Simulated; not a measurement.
Entries from a set of simulations; values are calculated unless marked as measured.

### Lattice dynamics of Na2H2SO (built on the sites of a database entry of NaHO)

The structure is orthorhombic, space group Amm2 (No. 38). The conventional cell has a = 3.773 Å, b = 3.814 Å, c = 11.841 Å, α = 90.00°, β = 90.00°, γ = 90.00°. Nearest to Na lie 1 O at 2.23 Å and 4 S at 2.76 Å. Nearest to Na lie 6 H at 2.53 to 2.85 Å and 4 O at 2.68 Å and 1 S at 2.90 Å. H has 1 O at 0.98 Å nearest. H has 1 S at 1.36 Å and 2 H at 2.01 Å and 2 O at 2.52 Å and 2 Na at 2.53 Å nearest. Nearest to S lie 3 H at 1.36 to 2.78 Å and 5 Na at 2.76 to 2.90 Å. Nearest to O lie 3 H at 0.98 to 2.52 Å and 5 Na at 2.23 to 2.68 Å. Farther neighbours and most contacts between anions are not listed.

```
method                                                  : DFT PBEsol, scalar-relativistic, plane waves, PAW
program                                                 : unnamed code
settings of one run                                     : cutoff 420 eV, 6×6×6 k-mesh, 2×2×2 q-mesh, fixed occupations
cost                                                    : 5 runs, 5.6 min in all on 8 threads of Arm Neoverse V1, shared host (the runs of this entry)
notes                                                   : The structure was built from a prototype and need not be the compound’s stable phase. The program’s warnings: phonon interpolation lacks quadrupole term and vibrations at or below zero. The program warns that the interpolation holds no quadrupole term, so branches close to Γ can be off in this crystal. The starting cell was built on a prototype and not taken from a measurement, so the phase need not exist. With the macroscopic field of the longitudinal modes the top of the zone-centre spectrum lies at 3631 cm⁻¹, against 3628 cm⁻¹ without it. [rest of the remark cut]
space group after relaxation (within 0.01 Å)            : Amm2
volume per atom                                         : 14.2 Å³
gap on the k-mesh                                       : 2.21 eV
highest optical mode at the zone centre (no LO-TO term) : 3628 cm⁻¹
top of the zone-centre spectrum with the field          : 3631 cm⁻¹
lowest optical zone-centre mode                         : -416 cm⁻¹
mean high-frequency dielectric constant                 : 2.94
largest Born charge (third of the trace)                : -1.48 e
lowest mode on the q mesh (acoustic modes at Γ apart)   : -416 cm⁻¹
highest frequency on the path or at a solved wavevector : 3631 cm⁻¹
imaginary modes on the 2×2×2 q mesh                     : yes
```

Modes are clearly imaginary (beyond 10i cm⁻¹) at 6 of the 6 irreducible wavevectors, most at Γ (416.5i cm⁻¹), so this structure is not a minimum of the energy. Without the field, the optical modes at Γ span -416 to 3628 cm⁻¹ (negative means imaginary).

[Logs are printed without paths, hosts, clocks, repeated set-up lines and the standing remarks that a program may print on its own settings, such as how far it seeks lower states.]

[Hosts, paths, dates, database ids (printed as entryN), source tags and the programs' standing remarks are cut or masked in the printed files.]
